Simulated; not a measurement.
# Stack of 1T-MnSe2 under Y2CO2 MXene, shifted by a third of the diagonal in a perpendicular field, part 2 of 3

Aim: how the stack of 1T-MnSe2 under Y2CO2 MXene, shifted by a third of the diagonal screens a field along its normal, and what the field does to its bands. A positive field points along +c.

Plane-wave DFT, LDA+U, built-in PAW.

So far. Step 2 (Relaxation): The lattice constant a goes from 3.484 to 3.518 Å.

## Step 3: Single point, field 0

A sawtooth potential applies the field, turning back in the middle of the vacuum. With the dipole correction the typed value is the field outside the slab. The induced dipole is small, so the SCF threshold is tight.

The cell differs from the one that the last finished run ended in (c 53.223 → 28.077 Å).

input.yaml reads:

```yaml
crystal:
  lattice:
    - [3.5183499117, 0.0, 0.0]
    - [-1.7591749559, 3.0469804029, 0.0]
    - [0.0, 0.0, 28.0773205491]
  atoms:
    - { symbol: Se, position: [0.6666666667, 0.3333333333, 0.3205434074], spin: -0.25 }
    - { symbol: Mn, position: [0.0, 0.0, 0.3709900337], spin: 3.58 }
    - { symbol: Se, position: [0.3333333333, 0.6666666667, 0.4214907224], spin: -0.27 }
    - { symbol: O, position: [0.6666666667, 0.3333333333, 0.5125674136], spin: -0.13 }
    - { symbol: "Y", position: [0.0, 0.0, 0.5381282222], spin: -0.03 }
    - { symbol: C, position: [0.3333333333, 0.6666666667, 0.59577524], spin: -1.12 }
    - { symbol: "Y", position: [0.6666666667, 0.3333333333, 0.6545115309], spin: -0.03 }
    - { symbol: O, position: [0.0, 0.0, 0.6794565926], spin: -0.09 }
magnetization:
  spin_polarized: true
kpoints:
  mp_grid: { grid: [18, 18, 1] }
  band_path:
    path: [[0, 0, 0], [0.5, 0, 0], [0.33333333, 0.33333333, 0], [0, 0, 0]]
    npoints: 16
hamiltonian:
  xc: lda
  hubbard: { sites: [{ species: Mn, l: d, u_eff: 4.0 }] }
scf:
  occupations: { method: fermi_dirac, width: 0.05 }
  convergence: { dr2_threshold: 1.0e-10 }
efield:
  axis: 3
  dipole_correction: true
  ramp_position: 0.97
  ramp_width: 0.06
  amplitude: 0
output:
  dos: { projected: true, e_range: [-6, 5] }
  bader: true
  write_potential: true
  write_density: true
  volumetric_format: npy
  elf: true
```

Command:

```sh
dft run input.yaml --threads 4 --pin off --max-ram 12288MiB --backend cpu --events-out ev --progress --plain --runs-dir out
```

Numbers of over 12 decimals in the logs are rounded to 6 here.

Output:

```text
[...]
Crystal: 8 atoms, lattice volume = 300.999 Å³
Basis set: ecut = 420 eV, 5883 PW (Γ)
Bands: 55, of which v1, the nominal top of the filled ones, is band 43 counted from 1 (42 counted from 0)
Symmetry: 6 space group operations
k-points: 37 of 324 (time reversal used)
[...]
Starting moments: Σ|m| = 5.5 μB on 8 of 8 sites
[...]
SCF iter   1: F=—  HF=-23463.865132 eV  |F-HF|=—  |Δ(HF+E_count)|=         —  Δρ=5.29e-2 (↑5.29e-2 ↓3.98e-2)  dr2=1.52e2  dr2_m=7.05e-1  M=3.056 μB ∫|m|=4.832 μB  β_m=0.30  ethr=3.10e-3  p=0.000 e·Å  D=5.56e-7 V/Å  ΔV_dip=-0.00 eV  dr2_dipole=5.18e1  V_vac-E_F(+/−)=8.19/8.19 eV  ⟨swp⟩=8.4  Hψ=17634  notcnv=0  defer=27
efield: sawtooth ramp at fractional position 0.9700 (set: `efield.ramp_position`, or a place that a band, a saddle search or an elastic batch's reference lends), width 0.0600; the density the first Hamiltonian is built on has a dipole p = 0.000 e·Å; the dipole correction subtracts the counter field D = 5.56e-7 V/Å, which shifts the + side's vacuum level by -0.00 eV against the − side's; the planar-averaged density in the ramp window peaks in size at 3.1e-6 e/Å³
[...]
SCF iter   2: F=—  HF=-23457.082457 eV  |F-HF|=—  |Δ(HF+E_count)|=    6.78e0  Δρ=2.36e-2 (↑2.36e-2 ↓1.85e-2)  dr2=7.06e1  dr2_m=3.01e-1  M=2.584 μB ∫|m|=5.069 μB  β_m=0.30  ethr=3.10e-3  p=0.000 e·Å  D=6.68e-7 V/Å  ΔV_dip=-0.00 eV  dr2_dipole=2.81e1  V_vac-E_F(+/−)=8.42/8.42 eV  ⟨swp⟩=2.6  Hψ=7108  notcnv=0  defer=407  κ⁻¹=1.0e0(r=1)
[...]
SCF iter   8: F=—  HF=-23456.741411 eV  |F-HF|=—  |Δ(HF+E_count)|=    2.11e0  Δρ=3.31e-2 (↑3.31e-2 ↓2.57e-2)  dr2=1.60e2  dr2_m=3.43e-1  M=3.556 μB ∫|m|=5.297 μB  β_m=1.20  ethr=1.14e-3  p=-0.124 e·Å  D=-7.45e-2 V/Å  ΔV_dip=2.09 eV  dr2_dipole=7.00e1  V_vac-E_F(+/−)=7.75/5.65 eV  ⟨swp⟩=7.1  Hψ=11599  notcnv=0  defer=427  κ⁻¹=1.0e0(r=1)
density mixer auto → broyden: no gap read (density of states about μ 1.30 of a free-electron gas's, 60 screened modes)
SCF iter   9: F=—  HF=-23454.939569 eV  |F-HF|=—  |Δ(HF+E_count)|=    1.80e0  Δρ=7.54e-3 (↑7.54e-3 ↓5.53e-3)  dr2=7.04e0  dr2_m=1.88e-2  M=1.603 μB ∫|m|=5.828 μB  β_m=1.20  ethr=1.14e-3  p=0.074 e·Å  D=4.46e-2 V/Å  ΔV_dip=-1.25 eV  dr2_dipole=2.44e0  V_vac-E_F(+/−)=6.50/7.74 eV  ⟨swp⟩=9.4  Hψ=10820  notcnv=0  defer=264  κ⁻¹=5.8e-3(r=2)
[...]
SCF iter  30: F=-23454.766081 eV  HF=-23454.766081 eV  |F-HF|=1.46e-11  |Δ(HF+E_count)|=  1.09e-10  Δρ=4.56e-8 (↑3.87e-8 ↓4.56e-8)  dr2=1.15e-11  dr2_m=3.40e-13  M=1.261 μB ∫|m|=6.402 μB  ethr=1.00e-12  p=-0.004 e·Å  D=-2.60e-3 V/Å  ΔV_dip=0.07 eV  dr2_dipole=3.00e-13  V_vac-E_F(+/−)=5.61/5.54 eV  ⟨swp⟩=1.5  Hψ=9485  notcnv=0
SCF 1 converged in 30 iterations: F = -23454.766081 eV  dr2 = 1.15e-11
[...]
this state was not tested for a lower state beside it, because the mixer in use, unlike msr1, does not test its closes by its own steps (another_mixer; see scf.mixing.algorithm and scf.lower_state_search)
NSCF: frozen V_eff on 49 k-points
efield: sawtooth ramp at fractional position 0.9700 (kept from the solve that this one continues, or follows in the run), width 0.0600; the density the first Hamiltonian is built on has a dipole p = -0.004 e·Å; the dipole correction subtracts the counter field D = -2.60e-3 V/Å, which shifts the + side's vacuum level by +0.07 eV against the − side's; the planar-averaged density in the ramp window peaks in size at 3.4e-6 e/Å³
SCF converged after 30 iterations
[...]
Magnetization: 1.2614 μB (43.1307 up, 41.8693 down)
Absolute magnetization: 6.3685 μB (∫|ρ↑−ρ↓|, with the PAW one-centre terms)
[...]
Per-site moments (μB) at R_I (Å): [(-0.254065, 1.021508), (3.581018, 1.021508), (-0.270785, 1.021866), (-0.134563, 0.888679), (-0.027694, 0.888679), (-1.128155, 1.071392), (-0.026891, 0.886329), (-0.092149, 0.886329)]
Free energy (F): -23454.766081 eV
[...]
Internal energy: -23454.743634 eV  (E = F + TS)
E sigma→0 (E₀):  -23454.754858 eV
Entropy (-TS):   -0.022447 eV (-2.806 meV/atom)
Fermi energy:    1.219269 eV
Dipole field:    D = -0.002596 V/Å  (p = -0.004318 e·Å, saw-weighted, corrected)
Work function:   Φ+ = 5.6099 eV   Φ− = 5.5370 eV
Levels:          The Fermi level and band energies are counted from a zero that moves with the ramp; work functions are not
[...]
--- Band table (eV; the first three rows and the last of 74) ---
  k-point 0 ↑: bands = [... 39 lower, 0.2349, 1.5225, 1.5868, 1.5868, 2.8210, 2.8210, 2.9001, 2.9001, ... 8 higher]
  k-point 1 ↑: bands = [... 39 lower, 0.2915, 1.3394, 1.5328, 1.5952, 2.5992, 2.6995, 2.7699, 2.8523, ... 8 higher]
  k-point 2 ↑: bands = [... 39 lower, 0.4184, 0.8536, 1.3728, 1.6387, 2.0802, 2.2507, 2.6162, 2.7585, ... 8 higher]
  k-point 36 ↓: bands = [... 39 lower, -0.3879, -0.0376, 0.0571, 3.4672, 3.7287, 3.7782, 3.9505, 4.0176, ... 8 higher]
Occupation matrices written to <dir>
--- Bader charges: 8 sites ---
  site symbol  charge [e]  shift [e]    m [muB]
     0     Se     -0.4972     0.0011    -0.3484
     1     Mn      0.9804     0.0022     3.7529
     2     Se     -0.4755     0.0011    -0.3656
     3      O     -1.2986     0.0002    -0.1471
     4      Y      1.9602     0.0002    -0.0791
     5      C     -1.3180     0.0000    -1.3645
     6      Y      1.9662     0.0002    -0.0799
     7      O     -1.3175     0.0002    -0.1070
  estimated error of the sums over rays = 6.1e-4 e
```

Run time: 2.4 min. Hardware: 4 threads of Arm Neoverse V2, shared host; peak memory 1.7 GiB; 9.1 min of CPU time.

This step gave:

```
energy at zero smearing        : -23454.7549 eV
total moment                   : 1.261 μB
site moments                   : -0.2541, 3.581, -0.2708, -0.1346, -0.02769, -1.128, -0.02689, -0.09215 μB
work function, upper face      : 5.610 eV
work function, lower face      : 5.537 eV
dipole along the normal        : -0.004318 e·Å
step between the vacuum levels : 0.07285 eV
```

Running mean over a fixed 2.8 Å (it still follows the layers) of the planar mean; the ramp of the sawtooth is left out. Electron's electrostatic potential energy less the Fermi level against z:

```tsv
z (Å)	electron's electrostatic potential energy less the Fermi level (eV)
4	5.54
5	5.53
6	5.49
7	4.58
8	1.38
9	-3.01
10	-6.12
11	-5.97
12	-2.27
13	-0.297
14	-3.73
15	-6.58
16	-6.20
17	-4.56
18	-7.27
19	-5.29
20	0.242
21	5.12
22	5.59
23	5.61
24	5.61
25	5.61
```

The density of states has structure finer than the step of the table below, so its rows give means over 0.25 eV, whole bins alone (the curve runs from -6 to 1.99 eV). Peaks (eV: height): total -3.240: 12.6, -3.110: 11.2, -2.770: 13.8, -2.690: 14.3, -2.640: 11.2, -2.530: 13.9, -2.440: 14.0; up -5.280: 6.86, -4.760: 7.81, -3.490: 7.45, -3.110: 7.46, -2.770: 9.88, -2.530: 9.87, -2.440: 9.66; down -4.400: 6.30, -3.990: 7.96, -3.350: 6.29, -3.240: 8.27, -2.910: 8.89, -2.690: 10.2, -2.170: 7.15.

Table of density of states by energy, zero at the Fermi level; means over each step; values in states/eV a cell:

```tsv
energy (eV)	total	up	down
-5.75	1.53	1.53	0
-5.50	3.14	2.89	0.249
-5.25	3.65	3.11	0.543
-5.00	2.59	1.92	0.671
-4.75	5.61	4.49	1.12
-4.50	4.96	2.01	2.95
-4.25	2.11	0.499	1.61
-4.00	4.25	1.48	2.78
-3.75	5.62	3.24	2.38
-3.50	7.69	4.19	3.50
-3.25	8.40	4.30	4.11
-3.00	8.54	3.69	4.85
-2.75	10.8	5.27	5.52
-2.50	9.92	5.36	4.56
-2.25	8.67	3.85	4.82
-2.00	3.33	1.63	1.70
-1.75	3.69	1.72	1.96
-1.50	4.98	1.27	3.71
-1.25	3.52	0.905	2.62
-1.00	4.25	1.02	3.23
-0.75	5.91	2.92	2.98
-0.50	3.87	1.54	2.33
-0.25	2.11	1.26	0.848
0.00	2.82	2.26	0.564
0.25	3.98	3.75	0.226
0.50	3.82	3.82	0
0.75	3.26	3.26	0
1.00	1.49	1.49	0
1.25	1.31	1.30	0.0128
1.50	1.41	0.612	0.795
1.75	1.66	0.0537	1.61
```

Projected DOS per atom over height of the atomic layer and energy from the Fermi level. Layers: Se Mn Se O Y C Y O from below.

Ten even steps from '_' (0.00 states/eV) to '@' (3.91 states/eV), each cell a mean:
```
__--____________
__..____________
..__..__________
..__..____::____
..__..____--____
__________--____
__________::____
..__......**__..
..__..____--____
::__::..__::____
::__--__________
--::--::______--
::....++....::@@
::__..##..__::**
::....++..__::++
..::..--..__..--
......::..______
::::::__________
::##::__________
..==..__________
..**..__________
__--____________
```
Columns: height of the atomic layer (Å) from 9 to 19.1 (not evenly spaced); rows upwards: energy from the Fermi level (eV) from -5.96 to 1.96.

Projected DOS per atom, spin up over height of the atomic layer and energy from the Fermi level. Layers: Se Mn Se O Y C Y O from below.

Ten even steps from '0' (0.00 states/eV) to '9' (2.98 states/eV), each cell a mean:
```
00000000
00000000
10100100
21200200
10200400
10100300
00000100
10100200
10100000
10100000
20100000
10120003
00040016
00041013
11131013
12121002
01110000
02000000
19100000
05000000
08100000
04000000
```
Columns: height of the atomic layer (Å) from 9 to 19.1 (not evenly spaced); rows upwards: energy from the Fermi level (eV) from -5.96 to 1.96.

Projected DOS per atom, spin down over height of the atomic layer and energy from the Fermi level. Layers: Se Mn Se O Y C Y O from below.

Ten even steps from '0' (0.00 states/eV) to '9' (1.87 states/eV), each cell a mean:
```
07000000
02000000
00000000
00000000
00000000
00000100
00000300
10110801
20210601
20211501
21300000
54520001
31241129
20171127
20161125
10131014
10131101
40510000
20300000
10100000
00000000
00000000
```
Columns: height of the atomic layer (Å) from 9 to 19.1 (not evenly spaced); rows upwards: energy from the Fermi level (eV) from -5.96 to 1.96.

Deep bands are left out, so band numbers here count from the lowest band kept and differ from the log's. The electronic bands at the labelled points (eV, zero at the Fermi level; # counts the bands kept):

```tsv
point	up #15	up #17	up #18	up #19	down #12	down #13	down #14	down #15
Γ	0.30	0.37	1.60	1.60	0.16	0.16	0.31	0.31
halfway	-1.00	-0.36	0.20	0.55	-0.99	-0.90	-0.60	-0.30
M	-1.86	-0.91	0.08	0.62	-1.68	-1.64	-1.06	-0.58
halfway	-2.11	-0.78	-0.07	0.12	-1.92	-1.61	-1.14	-0.90
K	-2.33	-0.47	-0.42	-0.33	-1.89	-1.61	-1.26	-1.16
halfway	-1.75	-0.37	0.29	0.54	-1.34	-0.97	-0.66	-0.57
Γ	0.30	0.37	1.60	1.60	0.16	0.16	0.31	0.31
```

Spin density in the ca plane at fractional y = 0.333, with atoms of Se and O and Y within 0.2 Å of it.

Values in e/Å³, 5 rows by 16 columns, each cell a mean:
```
 0.00  0.00  0.00 -0.04 -0.05  0.01  0.00 -0.01  0.00 -0.03  0.00 -0.01 -0.01 -0.01  0.00  0.00
 0.00  0.00 -0.01 -0.02 -0.02 -0.02  0.00  0.00 -0.02 -0.15 -0.01  0.00  0.00 -0.01  0.00  0.00
 0.00  0.00  0.00 -0.04 -0.05  0.01  0.00 -0.01 -0.01 -0.03  0.00 -0.01 -0.01 -0.01  0.00  0.00
 0.00  0.00  0.00 -0.01  0.01  0.07 -0.01 -0.02  0.00  0.00 -0.01 -0.05 -0.03  0.00  0.00  0.00
 0.00  0.00  0.00 -0.01  0.01  0.08 -0.01 -0.02  0.00  0.00 -0.01 -0.05 -0.03  0.00  0.00  0.00
```
Columns run along c (16.0 Å, from fractional 0.18 to 0.75 of the cell), rows up along a (3.5 Å). Atoms in or near the plane, at fractional coordinates: Se at (0.32, 0.67), O at (0.51, 0.67), Y at (0.65, 0.67).

Valence density in the ca plane at fractional y = 0.333, with atoms of Se and O and Y within 0.2 Å of it. It is the smooth field of the valence electrons, not physical close to the nuclei.

Values in e/Å³, 5 rows by 16 columns, each cell a mean:
```
 0  0  2  0  0  0  0  1  1  0  0  1  1  0  0  0
 0  1 19  1  0  0  0  4  2  0  0  3  2  0  0  0
 0  0  3  0  0  0  0  1  1  0  0  2  1  0  0  0
 0  0  0  0  0  0  0  0  0  0  0  0  0  0  0  0
 0  0  0  0  0  0  0  0  0  0  0  0  0  0  0  0
```
Columns run along c (16.0 Å, from fractional 0.24 to 0.81 of the cell), rows up along a (3.5 Å). Atoms in or near the plane, at fractional coordinates: Se at (0.32, 0.67), O at (0.51, 0.67), Y at (0.65, 0.67).

Electrostatic potential energy in the ca plane at fractional y = 0.333, with atoms of Se and O and Y within 0.2 Å of it. With pseudopotentials it is smooth inside the atoms' cores, unlike the true potential.

Ten even steps from '0' (-20 eV) to '9' (7 eV), each cell a mean:
```
99999999999999999974225788888899998777788987
99999999999999999831210688999999992017899986
99999999999999999713540489999999960004999985
99999999999999999722430589999999970005999985
99999999999999999851003788888999997357889987
99999999999999999987567777777889998876678988
99999999999999999999887666665689998754568888
99999999999999999999987656665689998643467888
99999999999999999998877767776789998765578888
```
Columns run along c (16.0 Å, from fractional 0.06 to 0.63 of the cell; values clipped at the 3rd and 97th percentile), rows up along a (3.5 Å). Atoms in or near the plane, at fractional coordinates: Se at (0.32, 0.67), O at (0.51, 0.67).

The work function of the upper face is 5.61 eV.

## Step 4: Atoms held, field 0.05 V/Å

Changes to input.yaml since step 3:

```diff
@@ -32,6 +32,4 @@
   ramp_width: 0.06
-  amplitude: 0
+  amplitude: 0.05
 output:
-  dos: { projected: true, e_range: [-6, 5] }
-  bader: true
   write_potential: true
@@ -39,2 +37 @@
   volumetric_format: npy
-  elf: true
```

Output:

```text
[...]
Crystal: 8 atoms, lattice volume = 300.999 Å³
Basis set: ecut = 420 eV, 5883 PW (Γ)
Bands: 55, of which v1, the nominal top of the filled ones, is band 43 counted from 1 (42 counted from 0)
Symmetry: 6 space group operations
k-points: 37 of 324 (time reversal used)
[...]
Starting moments: Σ|m| = 5.5 μB on 8 of 8 sites
[...]
k-point 1 ↑: bands = [... 39 lower, 0.2784, 1.3289, 1.5216, 1.5885, 2.5880, 2.6918, 2.7606, 2.8428, ... 8 higher]
  k-point 2 ↑: bands = [... 39 lower, 0.4044, 0.8424, 1.3616, 1.6324, 2.0689, 2.2436, 2.6083, 2.7475, ... 8 higher]
  k-point 36 ↓: bands = [... 39 lower, -0.3980, -0.0470, 0.0524, 3.4571, 3.7189, 3.7675, 3.9391, 4.0078, ... 8 higher]
Occupation matrices written to <dir>
[key lines of the parts left out:]
SCF converged after 30 iterations
Magnetization: 1.2596 μB (43.1298 up, 41.8702 down)
Free energy (F): -23454.766736 eV
Fermi energy:    1.210655 eV
Dipole field:    D = 0.018341 V/Å  (p = 0.030509 e·Å, saw-weighted, corrected)
```

Run time: 2.1 min. Hardware: 4 threads; peak memory 1.8 GiB.

The dipole is 0.0305 e·Å, 0.0348 e·Å from its value without field.

## Step 5: Atoms held, field -0.05 V/Å

Changes to input.yaml since step 4:

```diff
@@ -32,3 +32,3 @@
   ramp_width: 0.06
-  amplitude: 0.05
+  amplitude: -0.05
 output:
```

Output:

```text
[...]
Crystal: 8 atoms, lattice volume = 300.999 Å³
Basis set: ecut = 420 eV, 5883 PW (Γ)
Bands: 55, of which v1, the nominal top of the filled ones, is band 43 counted from 1 (42 counted from 0)
Symmetry: 6 space group operations
k-points: 37 of 324 (time reversal used)
[...]
Starting moments: Σ|m| = 5.5 μB on 8 of 8 sites
[...]
k-point 1 ↑: bands = [... 39 lower, 0.3045, 1.3498, 1.5438, 1.6017, 2.6101, 2.7070, 2.7789, 2.8618, ... 8 higher]
  k-point 2 ↑: bands = [... 39 lower, 0.4322, 0.8646, 1.3838, 1.6449, 2.0915, 2.2577, 2.6239, 2.7693, ... 8 higher]
  k-point 36 ↓: bands = [... 39 lower, -0.3779, -0.0283, 0.0617, 3.4773, 3.7383, 3.7887, 3.9617, 4.0272, ... 8 higher]
Occupation matrices written to <dir>
[key lines of the parts left out:]
SCF converged after 30 iterations
Magnetization: 1.2633 μB (43.1316 up, 41.8684 down)
Free energy (F): -23454.767168 eV
Fermi energy:    1.227679 eV
Dipole field:    D = -0.023526 V/Å  (p = -0.039134 e·Å, saw-weighted, corrected)
```

The job ended after 2.2 min (4 threads; peak memory 1.8 GiB; 8.2 min of CPU time).

The dipole is -0.0391 e·Å, -0.0348 e·Å from its value without field.

## Step 6: Atoms held, field 0.1 V/Å

Changes to input.yaml since step 5:

```diff
@@ -30,5 +30,5 @@
   dipole_correction: true
-  ramp_position: 0.97
-  ramp_width: 0.06
-  amplitude: -0.05
+  ramp_position: 0.9608
+  ramp_width: 0.0784
+  amplitude: 0.1
 output:
```

Output:

```text
[...]
Crystal: 8 atoms, lattice volume = 300.999 Å³
Basis set: ecut = 420 eV, 5883 PW (Γ)
Bands: 55, of which v1, the nominal top of the filled ones, is band 43 counted from 1 (42 counted from 0)
Symmetry: 6 space group operations
k-points: 37 of 324 (time reversal used)
[...]
Starting moments: Σ|m| = 5.5 μB on 8 of 8 sites
[...]
k-point 1 ↑: bands = [... 39 lower, 0.2650, 1.3181, 1.5103, 1.5817, 2.5767, 2.6840, 2.7510, 2.8332, ... 8 higher]
  k-point 2 ↑: bands = [... 39 lower, 0.3903, 0.8311, 1.3503, 1.6259, 2.0574, 2.2362, 2.6001, 2.7365, ... 8 higher]
  k-point 36 ↓: bands = [... 39 lower, -0.4084, -0.0566, 0.0475, 3.4467, 3.7090, 3.7568, 3.9276, 3.9980, ... 8 higher]
Occupation matrices written to <dir>
[key lines of the parts left out:]
SCF converged after 33 iterations
Magnetization: 1.2578 μB (43.1289 up, 41.8711 down)
Free energy (F): -23454.769132 eV
Fermi energy:    1.201836 eV
Dipole field:    D = 0.039285 V/Å  (p = 0.065347 e·Å, saw-weighted, corrected)
```

The job ended after 2.4 min (4 threads; peak memory 1.7 GiB).

The dipole is 0.0653 e·Å, 0.0697 e·Å from its value without field.

## Step 7: Atoms held, field 0.2 V/Å

Changes to input.yaml since step 6:

```diff
@@ -32,3 +32,3 @@
   ramp_width: 0.0784
-  amplitude: 0.1
+  amplitude: 0.2
 output:
```

Output:

```text
[...]
Crystal: 8 atoms, lattice volume = 300.999 Å³
Basis set: ecut = 420 eV, 5883 PW (Γ)
Bands: 55, of which v1, the nominal top of the filled ones, is band 43 counted from 1 (42 counted from 0)
Symmetry: 6 space group operations
k-points: 37 of 324 (time reversal used)
[...]
Starting moments: Σ|m| = 5.5 μB on 8 of 8 sites
[...]
k-point 1 ↑: bands = [... 39 lower, 0.2379, 1.2962, 1.4872, 1.5675, 2.5536, 2.6678, 2.7310, 2.8138, ... 8 higher]
  k-point 2 ↑: bands = [... 39 lower, 0.3615, 0.8081, 1.3272, 1.6122, 2.0339, 2.2209, 2.5831, 2.7141, ... 8 higher]
  k-point 36 ↓: bands = [... 39 lower, -0.4295, -0.0762, 0.0373, 3.4258, 3.6887, 3.7349, 3.9041, 3.9779, ... 8 higher]
Occupation matrices written to <dir>
[key lines of the parts left out:]
SCF converged after 30 iterations
Magnetization: 1.2543 μB (43.1272 up, 41.8728 down)
Free energy (F): -23454.779152 eV
Fermi energy:    1.183596 eV
Dipole field:    D = 0.081197 V/Å  (p = 0.135064 e·Å, saw-weighted, corrected)
```

Elapsed: 2.3 min, on 4 threads; peak memory 1.7 GiB; 8.6 min of CPU time.

The dipole is 0.135 e·Å, 0.139 e·Å from its value without field.

(Part 2 of 3 ends here.)

[Logs are printed without paths, hosts, clocks, repeated set-up lines and the standing remarks that a program may print on its own settings, such as how far it seeks lower states.]

[Hosts, paths, dates, database ids (printed as entryN), source tags and the programs' standing remarks are cut or masked in the printed files.]

[Maps of the electrostatic potential energy from the program leave out the sawtooth potential of an applied field or a dipole correction, so their vacuum need not be flat; planar profiles and work functions include it.]
